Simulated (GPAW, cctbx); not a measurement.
## What do these deviations say about the bonding?

Ti3TlS6, P-3m1 (no. 164), a = 3.4396 Å, b = 3.4396 Å, c = 24.1419 Å, α = 90.00°, β = 90.00°, γ = 120.00°.

| atom | mult. | x | y | z |
| --- | --- | --- | --- | --- |
| Tl1 | 1 | 0 | 0 | 1/2 |
| Ti1 | 2 | 0 | 0 | 0.6720 |
| Ti2 | 1 | 0 | 0 | 0 |
| S1 | 2 | 2/3 | 1/3 | 0.9415 |
| S2 | 2 | 2/3 | 1/3 | 0.2703 |
| S3 | 2 | 2/3 | 1/3 | 0.6115 |

The cell comes from substitution in a known structure type and wasn't matched to any measured phase.

Absolute values of the static structure factors of the conventional cell from DFT (PBE, GPAW) against free spherical atoms, in electrons:

```
   hkl   d (Å)  free atoms  crystal
   001  24.142       78.19    78.17
   002  12.071       75.91    75.87
   003   8.047       23.62    24.09
   004   6.035       83.56    83.51
   005   4.828       79.70    79.65
   006   4.024       81.46    81.29
   007   3.449       72.13    72.05
   008   3.018       72.13    72.19
   100   2.979       86.34    85.79
1 0 -1   2.956       70.58    70.54
```

**Question.** Which way does charge move, and which reflections show it best?

Project each element's phase sum on the total phase. At low angle |F| should rise if density moves to atoms that scatter in phase and fall if it moves to atoms that scatter against it.

| hkl | Tl in phase | Ti in phase | S in phase | change (e) | (%) |
| --- | --- | --- | --- | --- | --- |
| 001 | +1.0 | -0.1 | -0.1 | -0.02 | 0.0 |
| 002 | +1.0 | -0.1 | -0.1 | -0.04 | -0.1 |
| 003 | -1.0 | +3.0 | +2.7 | +0.47 | +2.0 |
| 004 | +1.0 | +0.2 | +0.1 | -0.05 | -0.1 |
| 005 | +1.0 | +0.3 | -0.1 | -0.05 | -0.1 |
| 006 | +1.0 | +3.0 | -3.6 | -0.17 | -0.2 |
| 007 | +1.0 | -0.4 | +0.5 | -0.08 | -0.1 |
| 008 | +1.0 | -0.4 | +0.6 | +0.06 | +0.1 |

Low-angle reflections that set elements apart and change by more than 0.05 e: 003, 005, 006, 007 and 008. The real-space density gives Voronoi charges Tl +0.17, Ti +0.23, S -0.15 e. The signs that these charges predict hold for 005, 006 and 008 and fail for 003 and 007, so the simple rule can't give the direction here. The reflections see the density near the nuclei and the atoms' change of size and shape; Voronoi cells count what crosses the midplanes.

Run times and hardware (Ti3TlS6), on shared hosts:

| program | run | level | atoms | k-mesh | cutoff | hardware | wall time |
| --- | --- | --- | --- | --- | --- | --- | --- |
| GPAW | relaxation | PBE | 10 | 5×5×1 | 570 eV | 4 MPI ranks of Intel Xeon Platinum 8375C at 2.90GHz (Ice Lake) | 7.4 min |
| GPAW | SCF and density | PBE | 10 | 6×6×1 | 450 eV | 4 MPI ranks of Intel Xeon Platinum 8375C at 2.90GHz (Ice Lake) | 29 s |
| cctbx | structure factors | – | – | – | – | 1 thread of Intel Xeon Platinum 8375C at 2.90GHz (Ice Lake) | 0.37 s |

Each time is that of one step. Some steps read the files of earlier runs, which need not all be listed here.

[Outputs are excerpts: Python notices, other lines and further rows are left out; steps that failed or that the build refused (PBEsol, TPSS) are not shown.]

[Logs are printed without paths, hosts, clocks, repeated set-up lines and the standing remarks that a program may print on its own settings, such as how far it seeks lower states.]
